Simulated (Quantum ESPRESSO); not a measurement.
# Al(100) under a row of overlayers, part 3 of 8

Wanted: work-function changes of Al(100) along a row of adsorbates.

Quantum ESPRESSO 7.5; plane-wave DFT, PBE, GBRV ultrasoft pseudopotentials.

So far. Step 3 (SCF with pw.x, clean face): Inside the slab this potential holds the local part of the pseudopotentials, which can be repulsive at the nuclei; only its value in the vacuum has a meaning of its own. Step 4 (Projected density of states, clean face): The atomic orbitals miss 1.5 % of the occupied states; for empty states the projections can miss much more.

## (5) Relaxing the ions, H overlayer

System of this step: Al(100), 5 layers, one monolayer of H on hollow sites. The cell holds 6 atoms: 5 Al and 1 H. Cell: a = 2.864 Å, b = 2.864 Å, c = 27.100 Å, α = 90.0°, β = 90.0°, γ = 90.0°. It derives from Al. Vacuum lies along c.

Contents of H.relax.in:

```
&control
  prefix = 'H.relax'
  outdir = './out'
  pseudo_dir = './pseudo'
  nstep = 40
  forc_conv_thr = 0.001
  calculation = 'relax'
/
&system
  ibrav = 0
  nat = 6
  ntyp = 2
  ecutwfc = 40
  ecutrho = 200
  occupations = 'smearing'
  smearing = 'mv'
  degauss = 0.02
/
&electrons
  conv_thr = 1e-07
  mixing_beta = 0.4
  electron_maxstep = 120
  mixing_mode = 'local-TF'
/
&ions
/
ATOMIC_SPECIES
  Al  26.9815  al_pbe_v1.uspp.F.UPF
  H   1.0080  h_pbe_v1.4.uspp.F.UPF
CELL_PARAMETERS angstrom
  2.86378246380552 0.00000000000000 0.00000000000000
  0.00000000000000 2.86378246380552 0.00000000000000
  0.00000000000000 0.00000000000000 27.10000000000000
ATOMIC_POSITIONS crystal
  Al  0.000000000000 0.000000000000 0.306273062731 0 0 0
  Al  0.500000000000 0.500000000000 0.380996309963 0 0 0
  Al  0.000000000000 0.000000000000 0.455719557196 0 0 0
  Al  0.500000000000 0.500000000000 0.530442804428
  Al  0.000000000000 0.000000000000 0.605166051661
  H   0.500000000000 0.500000000000 0.631258552811
K_POINTS automatic
  8 8 1 0 0 0
```

On the command line:

```
> OMP_NUM_THREADS=1 mpirun -n 2 pw.x -nk 2 -in H.relax.in > H.relax.out
```

The log of the run:

```text
[banner, memory and clock lines left out]
Program PWSCF v.7.5 starts
[...]
Message from routine setup:
[...]
number of electrons       =        16.00
     number of Kohn-Sham states=           12
     kinetic-energy cutoff     =      40.0000  Ry
     charge density cutoff     =     200.0000  Ry
[...]
number of k points=    15  Marzari-Vanderbilt smearing, width (Ry)=  0.0200
[...]
Dense  grid:    71623 G-vectors     FFT dimensions: (  25,  25, 240)
[...]
negative rho (up, down):  2.271E-04 0.000E+00
     Starting wfcs are   21 randomized atomic wfcs
[...]
negative rho (up, down):  4.638E-06 0.000E+00
[...]
estimated scf accuracy    <       0.35203271 Ry
[...]
estimated scf accuracy    <       0.20733774 Ry
[...]
estimated scf accuracy    <       0.02634719 Ry
[...]
negative rho (up, down):  3.898E-05 0.000E+00
[...]
estimated scf accuracy    <       0.01439364 Ry
[...]
negative rho (up, down):  1.726E-05 0.000E+00
[...]
estimated scf accuracy    <       0.00518348 Ry
[...]
negative rho (up, down):  8.736E-07 0.000E+00
[...]
estimated scf accuracy    <       0.00286342 Ry
[...]
negative rho (up, down):  2.145E-03 0.000E+00
[...]
estimated scf accuracy    <       0.00209518 Ry
[...]
negative rho (up, down):  1.215E-02 0.000E+00
[...]
estimated scf accuracy    <       0.00113526 Ry
[...]
negative rho (up, down):  4.857E-03 0.000E+00
[...]
estimated scf accuracy    <       0.00058204 Ry
[...]
negative rho (up, down):  4.633E-03 0.000E+00
[...]
estimated scf accuracy    <       0.00020654 Ry
[...]
negative rho (up, down):  1.008E-03 0.000E+00
[...]
estimated scf accuracy    <       0.00005192 Ry
[...]
negative rho (up, down):  5.398E-04 0.000E+00
[...]
estimated scf accuracy    <       0.00000655 Ry
[...]
negative rho (up, down):  3.014E-04 0.000E+00
[...]
estimated scf accuracy    <       0.00000060 Ry
[...]
negative rho (up, down):  2.968E-04 0.000E+00
[...]
estimated scf accuracy    <       0.00000012 Ry
[...]
negative rho (up, down):  2.914E-04 0.000E+00
[...]
the Fermi energy is     0.5083 ev
!    total energy              =     -34.59633890 Ry
     estimated scf accuracy    <       0.00000008 Ry
     smearing contrib. (-TS)   =      -0.00147003 Ry
     internal energy E=F+TS    =     -34.59486887 Ry
[...]
one-electron contribution =    -332.82469967 Ry
     hartree contribution      =     170.06546886 Ry
     xc contribution           =     -21.96084642 Ry
     ewald contribution        =     150.12520836 Ry
     convergence has been achieved in  15 iterations
     negative rho (up, down):  2.914E-04 0.000E+00
[...]
Total force =     0.006144     Total SCF correction =     0.000174
[...]
negative rho (up, down):  2.912E-04 0.000E+00
[...]
negative rho (up, down):  2.922E-04 0.000E+00
[...]
estimated scf accuracy    <       0.00001571 Ry
[...]
negative rho (up, down):  2.941E-04 0.000E+00
[...]
estimated scf accuracy    <       0.00000651 Ry
[...]
negative rho (up, down):  2.916E-04 0.000E+00
[...]
the Fermi energy is     0.5085 ev
!    total energy              =     -34.59637478 Ry
     estimated scf accuracy    <       0.00000007 Ry
     smearing contrib. (-TS)   =      -0.00147993 Ry
     internal energy E=F+TS    =     -34.59489485 Ry
[...]
one-electron contribution =    -332.83982093 Ry
     hartree contribution      =     170.07263347 Ry
     xc contribution           =     -21.96065966 Ry
     ewald contribution        =     150.13295227 Ry
     convergence has been achieved in   3 iterations
     negative rho (up, down):  2.916E-04 0.000E+00
[...]
Total force =     0.005514     Total SCF correction =     0.000212
[...]
WARNING: bfgs curvature condition failed, Theta= 0.892
[...]
negative rho (up, down):  2.913E-04 0.000E+00
[...]
negative rho (up, down):  2.921E-04 0.000E+00
[...]
estimated scf accuracy    <       0.00002530 Ry
[...]
negative rho (up, down):  2.937E-04 0.000E+00
[...]
estimated scf accuracy    <       0.00001090 Ry
[...]
negative rho (up, down):  2.937E-04 0.000E+00
[...]
estimated scf accuracy    <       0.00000013 Ry
[...]
negative rho (up, down):  2.936E-04 0.000E+00
[...]
estimated scf accuracy    <       0.00000003 Ry
[...]
negative rho (up, down):  2.935E-04 0.000E+00
[...]
estimated scf accuracy    <          9.2E-09 Ry
[...]
negative rho (up, down):  2.926E-04 0.000E+00
[...]
estimated scf accuracy    <          3.5E-09 Ry
[...]
negative rho (up, down):  2.924E-04 0.000E+00
[...]
estimated scf accuracy    <          3.6E-09 Ry
[...]
negative rho (up, down):  2.918E-04 0.000E+00
[...]
the Fermi energy is     0.5083 ev
!    total energy              =     -34.59641033 Ry
     estimated scf accuracy    <          7.2E-10 Ry
     smearing contrib. (-TS)   =      -0.00149215 Ry
     internal energy E=F+TS    =     -34.59491818 Ry
[...]
one-electron contribution =    -332.85832351 Ry
     hartree contribution      =     170.08162451 Ry
     xc contribution           =     -21.96044109 Ry
     ewald contribution        =     150.14222192 Ry
     convergence has been achieved in   8 iterations
     negative rho (up, down):  2.918E-04 0.000E+00
[...]
Total force =     0.004889     Total SCF correction =     0.000037
[...]
negative rho (up, down):  2.913E-04 0.000E+00
[...]
negative rho (up, down):  2.929E-04 0.000E+00
[...]
estimated scf accuracy    <       0.00001071 Ry
[...]
negative rho (up, down):  2.965E-04 0.000E+00
[...]
estimated scf accuracy    <       0.00000509 Ry
[...]
negative rho (up, down):  2.961E-04 0.000E+00
[...]
estimated scf accuracy    <       0.00000026 Ry
[...]
negative rho (up, down):  2.962E-04 0.000E+00
[...]
estimated scf accuracy    <       0.00000004 Ry
[...]
negative rho (up, down):  2.961E-04 0.000E+00
[...]
estimated scf accuracy    <       0.00000002 Ry
[...]
negative rho (up, down):  2.947E-04 0.000E+00
[...]
estimated scf accuracy    <          3.3E-09 Ry
[...]
negative rho (up, down):  2.945E-04 0.000E+00
[...]
estimated scf accuracy    <          3.8E-09 Ry
[...]
negative rho (up, down):  2.919E-04 0.000E+00
[...]
the Fermi energy is     0.5084 ev
!    total energy              =     -34.59645577 Ry
     estimated scf accuracy    <          4.5E-10 Ry
     smearing contrib. (-TS)   =      -0.00151008 Ry
     internal energy E=F+TS    =     -34.59494569 Ry
[...]
one-electron contribution =    -332.88808970 Ry
     hartree contribution      =     170.09586643 Ry
     xc contribution           =     -21.96013632 Ry
     ewald contribution        =     150.15741390 Ry
     convergence has been achieved in   8 iterations
     negative rho (up, down):  2.919E-04 0.000E+00
[...]
Total force =     0.003934     Total SCF correction =     0.000018
[...]
negative rho (up, down):  2.909E-04 0.000E+00
[...]
negative rho (up, down):  2.929E-04 0.000E+00
[...]
estimated scf accuracy    <       0.00002265 Ry
[...]
negative rho (up, down):  2.990E-04 0.000E+00
[...]
estimated scf accuracy    <       0.00001254 Ry
[...]
negative rho (up, down):  2.978E-04 0.000E+00
[...]
estimated scf accuracy    <       0.00000110 Ry
[...]
negative rho (up, down):  2.979E-04 0.000E+00
[...]
estimated scf accuracy    <       0.00000014 Ry
[...]
negative rho (up, down):  2.979E-04 0.000E+00
[...]
estimated scf accuracy    <       0.00000009 Ry
[...]
negative rho (up, down):  2.965E-04 0.000E+00
[...]
estimated scf accuracy    <       0.00000002 Ry
[...]
negative rho (up, down):  2.958E-04 0.000E+00
[...]
estimated scf accuracy    <       0.00000002 Ry
[...]
negative rho (up, down):  2.943E-04 0.000E+00
[...]
estimated scf accuracy    <          3.9E-09 Ry
[...]
negative rho (up, down):  2.929E-04 0.000E+00
[...]
estimated scf accuracy    <          3.1E-09 Ry
[...]
negative rho (up, down):  2.916E-04 0.000E+00
[...]
the Fermi energy is     0.5081 ev
!    total energy              =     -34.59650609 Ry
     estimated scf accuracy    <          7.8E-10 Ry
     smearing contrib. (-TS)   =      -0.00153833 Ry
     internal energy E=F+TS    =     -34.59496776 Ry
[...]
one-electron contribution =    -332.93689640 Ry
     hartree contribution      =     170.11937075 Ry
     xc contribution           =     -21.95970593 Ry
     ewald contribution        =     150.18226382 Ry
     convergence has been achieved in  10 iterations
     negative rho (up, down):  2.916E-04 0.000E+00
[...]
Total force =     0.002599     Total SCF correction =     0.000022
[...]
negative rho (up, down):  2.893E-04 0.000E+00
[...]
negative rho (up, down):  2.930E-04 0.000E+00
[...]
estimated scf accuracy    <       0.00005840 Ry
[...]
negative rho (up, down):  3.032E-04 0.000E+00
[...]
estimated scf accuracy    <       0.00002942 Ry
[...]
negative rho (up, down):  3.017E-04 0.000E+00
[...]
estimated scf accuracy    <       0.00000168 Ry
[...]
negative rho (up, down):  3.022E-04 0.000E+00
[...]
estimated scf accuracy    <       0.00000028 Ry
[...]
negative rho (up, down):  3.020E-04 0.000E+00
[...]
estimated scf accuracy    <       0.00000013 Ry
[...]
negative rho (up, down):  2.982E-04 0.000E+00
[...]
estimated scf accuracy    <       0.00000003 Ry
[...]
negative rho (up, down):  2.968E-04 0.000E+00
[...]
estimated scf accuracy    <       0.00000003 Ry
[...]
negative rho (up, down):  2.930E-04 0.000E+00
[...]
estimated scf accuracy    <          5.4E-09 Ry
[...]
negative rho (up, down):  2.919E-04 0.000E+00
[...]
estimated scf accuracy    <          8.2E-09 Ry
[...]
negative rho (up, down):  2.909E-04 0.000E+00
[...]
estimated scf accuracy    <          1.8E-09 Ry
[...]
negative rho (up, down):  2.901E-04 0.000E+00
[...]
the Fermi energy is     0.5074 ev
!    total energy              =     -34.59654089 Ry
     estimated scf accuracy    <          7.5E-10 Ry
     smearing contrib. (-TS)   =      -0.00158322 Ry
     internal energy E=F+TS    =     -34.59495767 Ry
[...]
one-electron contribution =    -333.01702899 Ry
     hartree contribution      =     170.15770492 Ry
     xc contribution           =     -21.95910588 Ry
     ewald contribution        =     150.22347227 Ry
     convergence has been achieved in  11 iterations
     negative rho (up, down):  2.901E-04 0.000E+00
[...]
Total force =     0.001462     Total SCF correction =     0.000015
[...]
negative rho (up, down):  2.897E-04 0.000E+00
[...]
negative rho (up, down):  2.909E-04 0.000E+00
[...]
estimated scf accuracy    <       0.00000176 Ry
[...]
negative rho (up, down):  2.935E-04 0.000E+00
[...]
estimated scf accuracy    <       0.00000078 Ry
[...]
negative rho (up, down):  2.932E-04 0.000E+00
[...]
estimated scf accuracy    <       0.00000005 Ry
[...]
negative rho (up, down):  2.937E-04 0.000E+00
[...]
estimated scf accuracy    <       0.00000002 Ry
[...]
negative rho (up, down):  2.935E-04 0.000E+00
[...]
estimated scf accuracy    <          3.3E-09 Ry
[...]
negative rho (up, down):  2.918E-04 0.000E+00
[...]
estimated scf accuracy    <          2.1E-09 Ry
[...]
negative rho (up, down):  2.917E-04 0.000E+00
[...]
estimated scf accuracy    <          1.2E-09 Ry
[...]
negative rho (up, down):  2.897E-04 0.000E+00
[...]
the Fermi energy is     0.5069 ev
!    total energy              =     -34.59654379 Ry
     estimated scf accuracy    <          4.5E-10 Ry
     smearing contrib. (-TS)   =      -0.00159267 Ry
     internal energy E=F+TS    =     -34.59495112 Ry
[...]
one-electron contribution =    -333.03615873 Ry
     hartree contribution      =     170.16669328 Ry
     xc contribution           =     -21.95900346 Ry
     ewald contribution        =     150.23351780 Ry
     convergence has been achieved in   8 iterations
     negative rho (up, down):  2.897E-04 0.000E+00
[...]
Total force =     0.001405     Total SCF correction =     0.000011
[...]
```

Wall time 70 s (2 MPI ranks of Intel Xeon Platinum 8375C at 2.90GHz (Ice Lake), shared host); peak memory 0.27 GiB; 2.3 min of CPU time.

Step by step:

```csv
step,energy less that of the first step (eV),largest force (eV/Å)
1,0.0000,0.1453
2,-0.0005,0.1291
3,-0.0010,0.1129
4,-0.0016,0.0876
5,-0.0023,0.0499
6,-0.0027,0.0288
7,-0.0028,0.0246
```

The atoms that moved most (Å):

```csv
atom,dx,dy,dz,length
Al4,0.000,0.000,-0.031,0.031
H6,0.000,0.000,0.017,0.017
```

Final coordinates:

```cif
data_structure
_symmetry_space_group_name_H-M 'P 1'
_symmetry_Int_Tables_number 1
_cell_length_a 2.8638
_cell_length_b 2.8638
_cell_length_c 27.1000
_cell_angle_alpha 90.000
_cell_angle_beta 90.000
_cell_angle_gamma 90.000
_cell_volume 222.25
loop_
_atom_site_label
_atom_site_type_symbol
_atom_site_fract_x
_atom_site_fract_y
_atom_site_fract_z
_atom_site_occupancy
Al1 Al 0.00000 0.00000 0.30627 1
Al2 Al 0.50000 0.50000 0.38100 1
Al3 Al 0.00000 0.00000 0.45572 1
Al4 Al 0.50000 0.50000 0.52928 1
Al5 Al 0.00000 0.00000 0.60517 1
H6 H 0.50000 0.50000 0.63188 1
```

 On the free atoms the largest force ends at 0.025 eV/Å.

This step gave:

| Property | Result |
| --- | --- |
| free energy | -470.7100 eV |
| Fermi energy | 0.5069 eV |

(Part 3 of 8 ends here.)

[Logs are printed without paths, hosts, clocks, repeated set-up lines and the standing remarks that a program may print on its own settings, such as how far it seeks lower states.]

[Hosts, paths, dates, database ids (printed as entryN), source tags and the programs' standing remarks are cut or masked in the printed files.]

[Maps of the electrostatic potential energy from the unnamed code leave out the sawtooth potential of an applied field or a dipole correction, so their vacuum need not be flat; planar profiles and work functions include it.]
